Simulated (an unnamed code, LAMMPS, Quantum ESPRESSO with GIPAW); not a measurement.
# Melt-quench, DFT and GIPAW on a model aluminophosphate glass

Wanted: shieldings and quadrupolar couplings for each kind of site. The system is an aluminophosphate glass of 34 atoms, P6Al4Li2O22.

**1. A classical quench**

A disordered network takes many picoseconds of dynamics to form, which is cheap only with a classical potential.

3 P2O5, 2 Al2O3 and 1 Li2O are placed at random in a cube, melted at 3000 K and cooled at 50 K/ps under a pair potential with partial charges, then annealed from 600 K and put through a short minimisation. The parameters are a working set for making starting structures, not a validated force field for this composition.

The input, glass.data:

```
glass

34 atoms
4 atom types

0 7.5944 xlo xhi
0 7.5944 ylo yhi
0 7.5944 zlo zhi

Masses

1 30.974 # P
2 26.982 # Al
3 6.940 # Li
4 15.999 # O

Atoms # charge

1 1 3.0000 1.3196 0.6083 4.1883
2 1 3.0000 2.8728 3.8541 2.3751
3 1 3.0000 0.7552 3.0148 5.3060
4 1 3.0000 1.8299 2.3874 7.5417
5 1 3.0000 3.5643 6.1299 2.5598
6 1 3.0000 4.2488 6.6925 5.4366
7 2 1.8000 2.1168 0.3023 1.4439
8 2 1.8000 5.8930 1.9537 6.0029
9 2 1.8000 4.1258 1.8701 4.6314
10 2 1.8000 1.8436 4.1717 3.9450
11 3 0.6000 0.7460 5.9791 4.0716
12 3 0.6000 0.0004 5.5473 1.8171
13 4 -1.2000 0.0860 7.0466 6.7565
14 4 -1.2000 4.9442 4.0732 7.2628
15 4 -1.2000 3.6875 1.0542 0.3319
16 4 -1.2000 5.8853 1.7001 1.0743
17 4 -1.2000 6.9579 0.9445 3.2880
18 4 -1.2000 5.1221 5.1713 1.4398
19 4 -1.2000 6.4574 5.0597 6.0925
20 4 -1.2000 1.7007 4.6441 6.0529
21 4 -1.2000 5.4444 2.9102 2.6744
22 4 -1.2000 5.2215 3.7714 4.4497
23 4 -1.2000 3.6056 6.5363 7.4141
24 4 -1.2000 2.4918 6.7928 5.1974
[... 7 lines left out ...]
32 4 -1.2000 0.8329 4.6842 7.5863
33 4 -1.2000 5.5534 7.3438 0.4007
34 4 -1.2000 0.4073 3.0731 3.1302
```

The input, in.glass:

```
units metal
atom_style charge
boundary p p p
read_data glass.data
pair_style hybrid/overlay coul/dsf 0.25 8.0 pedone 5.5
pair_coeff * * coul/dsf
pair_coeff 1 1 pedone 0 1 1 20 # P-P
pair_coeff 1 2 pedone 0 1 1 20 # P-Al
pair_coeff 1 3 pedone 0 1 1 20 # P-Li
pair_coeff 1 4 pedone 0.831326 2.585833 1.80079 1 # P-O
pair_coeff 2 2 pedone 0 1 1 20 # Al-Al
pair_coeff 2 3 pedone 0 1 1 20 # Al-Li
pair_coeff 2 4 pedone 0.361581 1.900442 2.164818 0.9 # Al-O
pair_coeff 3 3 pedone 0 1 1 20 # Li-Li
pair_coeff 3 4 pedone 0.001114 3.429506 2.68136 1 # Li-O
pair_coeff 4 4 pedone 0.042395 1.379316 3.618701 22 # O-O
neigh_modify every 1 delay 0 check yes one 4000
minimize 1e-6 1e-6 300 3000
reset_timestep 0
timestep 0.001
velocity all create 3000 129 mom yes rot yes
thermo_style custom step temp pe press vol density
thermo 5000
fix 1 all nvt temp 3000 3000 0.1
run 20000
unfix 1
timestep 0.002
thermo 2250
dump 1 all custom 5400 quench.dump id type xs ys zs
dump_modify 1 sort id
fix 2 all nvt temp 3000 300 0.1
run 27000
unfix 2
undump 1
thermo 2500
fix 3 all npt temp 600 300 0.1 iso 1.0 1.0 1.0
run 15000
unfix 3
fix 4 all box/relax iso 0.0
minimize 1e-10 1e-8 2000 20000
write_dump all custom final.dump id type xs ys zs modify sort id
```

Launch:

```
$ lmp -in in.glass -log none -nocite
```

Numbers of over 12 decimals in the logs are rounded to 6 here.

Output:

```text
LAMMPS
  orthogonal box = (0 0 0) to (7.5944 7.5944 7.5944)
  34 atoms
   Step          Temp          E_pair         E_mol          TotEng         Press
         0   0             -213.32514      0             -213.32514      323852.44
       120   0             -629.6332       0             -629.6332      -3979.4461
120 steps with 34 atoms
Minimization stats:
  Stopping criterion = linesearch alpha is zero
  Energy initial, next-to-last, final =
     -213.325144091945  -629.633198171462  -629.633198171462
   Step          Temp          PotEng         Press          Volume        Density
         0   3000          -629.6332       27226.584      438.00635      2.500743
      5000   2623.7364     -614.95858      63244.489      438.00635      2.500743
     10000   3297.1062     -615.42444      28768.937      438.00635      2.500743
     15000   3010.7639     -618.5183       25842.632      438.00635      2.500743
     20000   3145.1122     -615.18293     -33708.839      438.00635      2.500743
20000 steps with 34 atoms
   Step          Temp          PotEng         Press          Volume        Density
     20000   3145.1122     -615.18293     -33708.839      438.00635      2.500743
     20250   3412.3264     -618.48357      18101.567      438.00635      2.500743
     22500   3084.0782     -617.51048      42252.849      438.00635      2.500743
     24750   2558.234      -619.82796     -8240.6884      438.00635      2.500743
     27000   1837.2008     -621.63405      46061.738      438.00635      2.500743
     29250   2097.1691     -620.78761     -79466.211      438.00635      2.500743
     31500   2029.0452     -623.30062     -10514.943      438.00635      2.500743
     33750   1559.9951     -624.9691      -10620.416      438.00635      2.500743
     36000   905.15831     -626.07149     -60579.288      438.00635      2.500743
     38250   1175.6212     -626.65689     -17758.072      438.00635      2.500743
     40500   885.7664      -628.70708     -31841.45       438.00635      2.500743
     42750   573.77927     -629.84105     -33124.116      438.00635      2.500743
     45000   693.14594     -630.52098     -16530.116      438.00635      2.500743
     47000   291.68216     -631.39592     -29996.161      438.00635      2.500743
27000 steps with 34 atoms
   Step          Temp          PotEng         Press          Volume        Density
     47000   291.68216     -631.39592     -29996.161      438.00635      2.500743
     47500   550.57355     -629.41541     -17087.945      416.47657      2.630019
     50000   472.50359     -630.13432     -25360.356      424.52152      2.5801785
     52500   520.73691     -630.95213      20343.629      429.24946      2.5517593
     55000   378.0761      -630.83219      26995.206      413.69461      2.647705
     57500   411.02622     -630.73398     -16322.855      429.5814       2.5497875
     60000   369.50485     -631.53403      6913.1499      421.02276      2.6016201
     62000   204.13967     -631.69851     -470.16112      423.07108      2.5890243
15000 steps with 34 atoms
WARNING: Energy due to 1 extra global DOFs will be included in minimizer energies
   Step          Temp          PotEng         Press          Volume        Density
     62000   204.13967     -631.69851     -470.16112      423.07108      2.5890243
     62076   204.13967     -632.55414      2273.3977      423.53655      2.5861789
76 steps with 34 atoms
Minimization stats:
  Stopping criterion = energy tolerance
  Energy initial, next-to-last, final =
     -631.698512080985  -632.554137411118  -632.554137454768
```

**2. Relaxing the model**

NMR parameters follow bond lengths and angles closely, so the start is relaxed by DFT first. The volume is held at that of the quench.

This step: DFT, PBEsol, plane-wave PAW, default files, scalar-relativistic, relaxation (unnamed code).

The input, input.yaml:

```yaml
crystal:
  lattice:
    - [7.5098333527, 0.0, 0.0]
    - [0.0, 7.5098333527, 0.0]
    - [0.0, 0.0, 7.5098333527]
  atoms:
    - { symbol: P, position: [0.219728, 0.968799, 0.726085] }
    - { symbol: P, position: [0.924044, 0.438064, 0.407751] }
    - { symbol: P, position: [0.583017, 0.57463, 0.602504] }
    - { symbol: P, position: [0.381158, 0.470619, 0.109928] }
    - { symbol: P, position: [0.947492, 0.78631, 0.21198] }
    - { symbol: P, position: [0.83243, 0.103723, 0.798092] }
    - { symbol: Al, position: [0.340883, 0.918255, 0.129502] }
    - { symbol: Al, position: [0.760741, 0.494746, 0.966256] }
    - { symbol: Al, position: [0.622334, 0.963182, 0.437223] }
    - { symbol: Al, position: [0.28806, 0.290142, 0.480612] }
    - { symbol: Li, position: [0.192458, 0.534029, 0.720902] }
    - { symbol: Li, position: [0.695796, 0.164693, 0.145313] }
    - { symbol: O, position: [0.195154, 0.78011, 0.667599] }
    - { symbol: O, position: [0.747604, 0.490203, 0.503617] }
    - { symbol: O, position: [0.579228, 0.423045, 0.103337] }
    - { symbol: O, position: [0.809148, 0.887631, 0.316827] }
    - { symbol: O, position: [0.304301, 0.088723, 0.586602] }
    - { symbol: O, position: [0.833581, 0.29789, 0.85856] }
    - { symbol: O, position: [0.632931, 0.587904, 0.795665] }
    - { symbol: O, position: [0.43341, 0.446003, 0.56728] }
    - { symbol: O, position: [0.062995, 0.370677, 0.53641] }
    - { symbol: O, position: [0.558448, 0.760127, 0.530778] }
    - { symbol: O, position: [0.767177, 0.993938, 0.950927] }
    - { symbol: O, position: [0.320543, 0.979324, 0.901537] }
    - { symbol: O, position: [0.377271, 0.671599, 0.149222] }
    - { symbol: O, position: [0.294973, 0.36142, 0.258569] }
    - { symbol: O, position: [0.286313, 0.435903, 0.937903] }
    - { symbol: O, position: [0.110639, 0.899814, 0.185364] }
    - { symbol: O, position: [0.025549, 0.040475, 0.755404] }
    - { symbol: O, position: [0.988557, 0.621697, 0.338642] }
    - { symbol: O, position: [0.720817, 0.084555, 0.62822] }
    - { symbol: O, position: [0.483197, 0.030265, 0.267517] }
    - { symbol: O, position: [0.884773, 0.667606, 0.058226] }
    - { symbol: O, position: [0.887531, 0.311979, 0.259354] }
  symmetry: { detect: false }
kpoints:
  mp_grid: { grid: [1, 1, 1] }
scf:
  occupations: { method: fermi_dirac, width: 0.05 }
hamiltonian:
  xc: pbesol
output:
  forces: true
  stress: true
relax:
  f_tol: 0.04
  max_steps: 100
  escape_saddle: false
```

Launch:

```
$ dft run input.yaml --threads 4 --pin off --max-ram 8192MiB --backend cpu --events-out ev --progress --plain --runs-dir out
```

Output:

```text
Warning: output.stress: scf.convergence.dr2_threshold = 1e-7 eV (the SCF's general default) is looser than the 3.4e-9 eV advised for a printed stress (1e-10 eV for each atom of the cell: 34). What an SCF threshold leaves in a stress goes as its square root, and in the free energy as the threshold itself, and one threshold admits the most on a small cell: [figures from the program's tests cut] Every solve of this run  [...]
Engine: dft, aarch64-unknown-linux-gnu
Pseudopotentials: kind: paw
Pseudopotential: P, paw, valence charge 5, recommended cutoff 420 eV (normal), P.paw
Pseudopotential: Al, paw, valence charge 3, recommended cutoff 420 eV (normal), Al.paw
Pseudopotential: Li, paw, valence charge 3, recommended cutoff 420 eV (normal), Li.paw
Pseudopotential: O, paw, valence charge 6, recommended cutoff 420 eV (normal), O.paw
Functional definition: PBEsol
  exchange = pbesol_x
  correlation = pbesol_c
Crystal: 34 atoms, lattice volume = 423.537 Å³
Basis set: ecut = 420 eV, 8289 PW (Γ), exchange–correlation on 108×108×108 points (8 copies of the dense FFT grid, shifted against one another)
Bands: 124, of which v1, the nominal top of the filled ones, is band 90 counted from 1 (89 counted from 0)
Symmetry: 1 space group operations
k-points: 1
Non-local potential: P, projectors of the file, l = 0: 2, l = 1: 2, l = 2: 2
Non-local potential: Al, projectors of the file, l = 0: 2, l = 1: 2, l = 2: 1
Non-local potential: Li, projectors of the file, l = 0: 3, l = 1: 2, l = 2: 1
Non-local potential: O, projectors of the file, l = 0: 2, l = 1: 2, l = 2: 1
PAW form: soft (Blöchl's): semilocal exchange-correlation on the pseudo side does not see the compensation charge
PAW frozen core: P, regenerated for the run's functional, and the local potential with it (the file was generated under x = pbe(κ = 0.804, μ = 0.219515), c = pbe(β = 0.066725))
PAW frozen core: Al, regenerated for the run's functional, and the local potential with it (the file was generated under x = pbe(κ = 0.804, μ = 0.219515), c = pbe(β = 0.066725))
PAW frozen core: O, regenerated for the run's functional, and the local potential with it (the file was generated under x = pbe(κ = 0.804, μ = 0.219515), c = pbe(β = 0.066725))
PAW one-centre angular grid: P, 110 points (default); XC on 64 Gauss nodes
PAW one-centre angular grid: Al, 110 points (default); XC on 64 Gauss nodes
PAW one-centre angular grid: Li, 110 points (default); XC on 64 Gauss nodes
PAW one-centre angular grid: O, 110 points (default); XC on 64 Gauss nodes
Initial density: superposition of atomic densities (neutral atoms: chi_scale 0, normalization atom), corrected by the library's trained network
Initial wavefunctions: pseudopotential atomic-orbital guess
Functional: x = pbesol(κ = 0.804, μ = 0.123457), c = pbesol(β = 0.046)
SCF iter   1: F=—  HF=-19308.891095 eV  |F-HF|=—  |Δ(HF+E_count)|=         —  Δρ=1.09e-2  dr2=3.66e-1  ethr=1.77e-3  ⟨swp⟩=7.0  Hψ=652  notcnv=0  defer=24
preconditioner: auto → Resta (q_TF=auto, 2.366 Å⁻¹)  ε∞=3.1  [insulator: Δε(μ)=3.953 eV  Ē_g=16.464 eV  σ=0.050 eV  W_gap=1.00  n_scr=80 (ndim 8)  ℏωp=23.9 eV  f_vac=0.132  D(μ)=0.00/eV (n_scr^D=0)  ε∞_Penn≈3.1]
SCF iter   2: F=—  HF=-19308.790682 eV  |F-HF|=—  |Δ(HF+E_count)|=   1.00e-1  Δρ=1.83e-3  dr2=9.02e-3  ethr=2.03e-4  ⟨swp⟩=3.0  Hψ=214  notcnv=0  defer=29
SCF iter   3: F=—  HF=-19308.791047 eV  |F-HF|=—  |Δ(HF+E_count)|=   3.65e-4  Δρ=8.59e-4  dr2=2.79e-3  ethr=5.01e-6  ⟨swp⟩=3.0  Hψ=165  notcnv=0  defer=29
SCF iter   4: F=—  HF=-19308.791768 eV  |F-HF|=—  |Δ(HF+E_count)|=   7.21e-4  Δρ=6.28e-4  dr2=1.45e-3  ethr=1.55e-6  ⟨swp⟩=2.0  Hψ=168  notcnv=0  defer=29
SCF iter   5: F=—  HF=-19308.791640 eV  |F-HF|=—  |Δ(HF+E_count)|=   1.28e-4  Δρ=1.26e-4  dr2=9.47e-5  ethr=8.06e-7  ⟨swp⟩=3.0  Hψ=172  notcnv=0  defer=29
[...]
relax step  22: F+E_penalty+E_count = -19310.68598354 eV  Δ(F+E_penalty+E_count) = -1.379e-3 eV  max|allowed force component| = 3.300e-2 eV/Å  Δτ_max = 0.0297 Å  (8 SCF iters, accepted)
SCF converged after 8 iterations
Free energy (F): -19310.685984 eV
Harris-Foulkes:  -19310.685984 eV  (|F-HF|=3.26e-9)
Internal energy: -19310.685984 eV  (E = F + TS)
E sigma→0 (E₀):  -19310.685984 eV
Fermi energy:    5.231378 eV
--- Per-component energies (eV) ---
  E_band       = -970.145424
  E_kinetic    = 4521.516202
  E_local      = -11681.765172  (includes V_loc(G=0)·N_el)
  E_nonlocal   = 1221.240677
  E_hartree    = 4221.431118
  E_xc         = -2162.999932
  E_vxc        = -2584.594712  (∫ρ·V_xc dr)
  E_paw        = -8551.197299  (= ΣΔE_a)
  E_vpaw       = -889.454431  (= ΣTr[D̂ρ^β])
  E_aug_tail   = 0.055610  (compensation charges beyond the density's cutoff)
  E_ewald      = -6880.096653
  E_core_change = 1.129466  (= ΣΔE_core)
  E_smearing   = -0.000000  (= −TS)
  E_closure    = 0.000000  (closes the sum)
  Σ components = -19310.685984   (vs F -19310.685984, Δ=0.00e0)
--- Forces (eV/Å), atoms counted from 1 ---
  atom   1  P     -0.01511794     0.01825871     0.03299990
  atom   2  P      0.01210194    -0.00731371     0.00791967
  atom   3  P     -0.00996371    -0.01491213    -0.00254199
  atom   4  P     -0.00160137    -0.01238769     0.02070968
  atom   5  P      0.00050346     0.00168849    -0.01243318
  atom   6  P     -0.00924896    -0.00372832     0.02837158
  atom   7  Al     0.00474911    -0.00014710    -0.00886915
  atom   8  Al    -0.01852284    -0.01388827     0.00241059
  atom   9  Al     0.00790882    -0.00052901     0.02145515
  atom  10  Al     0.02009137    -0.01652329     0.01099839
  atom  11  Li    -0.00089865     0.01236290     0.00735153
  atom  12  Li     0.00260673     0.01238933    -0.01178445
  atom  13  O      0.00788855    -0.02991539    -0.01746240
  atom  14  O     -0.01643237    -0.00544478    -0.01168792
[...]
atom  30  O     -0.00216386     0.00003602     0.00208104
  atom  31  O     -0.00069861    -0.00764571     0.00556901
  atom  32  O      0.01456784    -0.00235853     0.01111851
  atom  33  O     -0.00397414     0.00852967     0.00231581
  atom  34  O      0.00204161    -0.00685319     0.00217967
  max |Σ_I F_I| component: 5.83e-5 eV/Å
--- Stress (GPa, compression-positive) ---
       -2.273420      -0.738862      -2.312419
       -0.738852      -0.159483      -2.003895
       -2.312418      -2.003881      -0.544345
  P = ⅓ Tr σ = -0.9924 GPa (-9.924 kbar)
--- Relaxed structure (22 steps of the walk, 20 accepted, 0 SCFs on fresh bases) ---
  F+E_penalty+E_count = -19310.68598354 eV   max|allowed force component| = 3.300e-2 eV/Å
  atoms:
    - { symbol: P, position: [0.217818, 0.977926, 0.759036] }
    - { symbol: P, position: [0.910371, 0.428326, 0.374710] }
    - { symbol: P, position: [0.602259, 0.553156, 0.601358] }
    - { symbol: P, position: [0.386992, 0.490233, 0.101285] }
    - { symbol: P, position: [0.938489, 0.778470, 0.216956] }
    - { symbol: P, position: [0.819371, 0.102172, 0.796334] }
    - { symbol: Al, position: [0.343133, 0.901399, 0.143475] }
    - { symbol: Al, position: [0.779308, 0.471061, 0.971571] }
    - { symbol: Al, position: [0.629039, 0.942960, 0.443087] }
    - { symbol: Al, position: [0.293267, 0.295659, 0.478894] }
    - { symbol: Li, position: [0.231054, 0.565257, 0.757844] }
    - { symbol: Li, position: [0.625364, 0.159782, 0.128653] }
    - { symbol: O, position: [0.244462, 0.792318, 0.695266] }
    - { symbol: O, position: [0.727527, 0.424873, 0.480877] }
    - { symbol: O, position: [0.563382, 0.396267, 0.041604] }
    - { symbol: O, position: [0.810012, 0.912650, 0.294694] }
    - { symbol: O, position: [0.288744, 0.115620, 0.624393] }
    - { symbol: O, position: [0.865032, 0.300296, 0.826540] }
    - { symbol: O, position: [0.692369, 0.592245, 0.775433] }
    - { symbol: O, position: [0.428840, 0.444578, 0.617466] }
    - { symbol: O, position: [0.053802, 0.335775, 0.482992] }
    - { symbol: O, position: [0.573318, 0.722810, 0.496831] }
    - { symbol: O, position: [0.718728, 1.023521, 0.947877] }
    - { symbol: O, position: [0.304667, 1.017113, 0.941142] }
    - { symbol: O, position: [0.439555, 0.688162, 0.132883] }
    - { symbol: O, position: [0.342365, 0.397310, 0.279639] }
[...]
- { symbol: O, position: [0.966036, 0.631162, 0.373699] }
    - { symbol: O, position: [0.724619, 0.073257, 0.613876] }
    - { symbol: O, position: [0.466280, 0.031617, 0.298326] }
    - { symbol: O, position: [0.873991, 0.677241, 0.054995] }
    - { symbol: O, position: [0.872280, 0.354709, 0.192297] }
```

Wall time 31 s (4 threads of Arm Neoverse V1, shared host); peak memory 0.52 GiB.

Step by step:

```csv
step,energy less that of the first step (eV),largest force component (eV/Å)
1,0.0000,2.9055
2,-0.6652,1.8026
3,-1.4112,0.6049
4,-1.5129,0.3057
5,-1.6162,0.4384
6,-1.6689,0.3307
7,-1.7039,0.2539
8,-1.7320,0.2406
9,-1.7314,0.7393
10,-1.7580,0.1643
11,-1.7747,0.2925
12,-1.7912,0.2375
13,-1.8187,0.4200
14,-1.8500,0.1754
15,-1.8607,0.1341
16,-1.8727,0.1142
17,-1.8818,0.0874
18,-1.8836,0.1284
19,-1.8901,0.0714
20,-1.8890,0.1253
21,-1.8929,0.0482
22,-1.8943,0.0330
```

Relaxation steps 9, 20 were tried and not accepted.

The atoms that moved most (Å):

```csv
atom,dx,dy,dz,length
O34,-0.115,0.321,-0.504,0.608
O27,-0.393,0.270,0.281,0.553
Li12,-0.529,-0.037,-0.125,0.545
O14,-0.151,-0.491,-0.171,0.541
O15,-0.119,-0.201,-0.464,0.519
O25,0.468,0.124,-0.123,0.499
O21,-0.069,-0.262,-0.401,0.484
O26,0.356,0.270,0.158,0.474
```

The relaxed structure:

```xyz
34
Lattice="7.5098 0.0000 0.0000 0.0000 7.5098 0.0000 0.0000 0.0000 7.5098" Properties=species:S:1:pos:R:3 pbc="T T T"
P     1.6358    7.3441    5.7002
P     6.8367    3.2167    2.8140
P     4.5229    4.1541    4.5161
P     2.9062    3.6816    0.7606
P     7.0479    5.8462    1.6293
P     6.1533    0.7673    5.9803
Al    2.5769    6.7694    1.0775
Al    5.8525    3.5376    7.2963
Al    4.7240    7.0815    3.3275
Al    2.2024    2.2204    3.5964
Li    1.7352    4.2450    5.6913
Li    4.6964    1.1999    0.9662
O     1.8359    5.9502    5.2213
O     5.4636    3.1907    3.6113
O     4.2309    2.9759    0.3124
O     6.0831    6.8538    2.2131
O     2.1684    0.8683    4.6891
O     6.4962    2.2552    6.2072
O     5.1996    4.4477    5.8234
O     3.2205    3.3387    4.6371
O     0.4040    2.5216    3.6272
O     4.3055    5.4282    3.7311
O     5.3975    7.6865    7.1184
O     2.2880    7.6384    7.0678
O     3.3010    5.1680    0.9979
O     2.5711    2.9837    2.1000
O     1.7570    3.5432    7.3244
O     0.8898    6.4897    1.4987
O     0.0553    0.0314    5.8187
O     7.2548    4.7399    2.8064
O     5.4418    0.5501    4.6101
O     3.5017    0.2374    2.2404
O     6.5635    5.0860    0.4130
O     6.5507    2.6638    1.4441
```

(Continued in part 2 of 3.)

[Banner, clock, file and message-heading lines were taken out of the pw.x and gipaw.x logs.]

[Logs are printed without paths, hosts, clocks, repeated set-up lines and the standing remarks that a program may print on its own settings, such as how far it seeks lower states.]

[Hosts, paths, dates, database ids (printed as entryN), source tags and the programs' standing remarks are cut or masked in the printed files.]

[Where a shifted k mesh is named, it is that of the shielding runs; field gradients and relaxations by the unnamed code can have run on the unshifted mesh.]

[This study's Quantum ESPRESSO runs used a patched development version (8.0dev).]
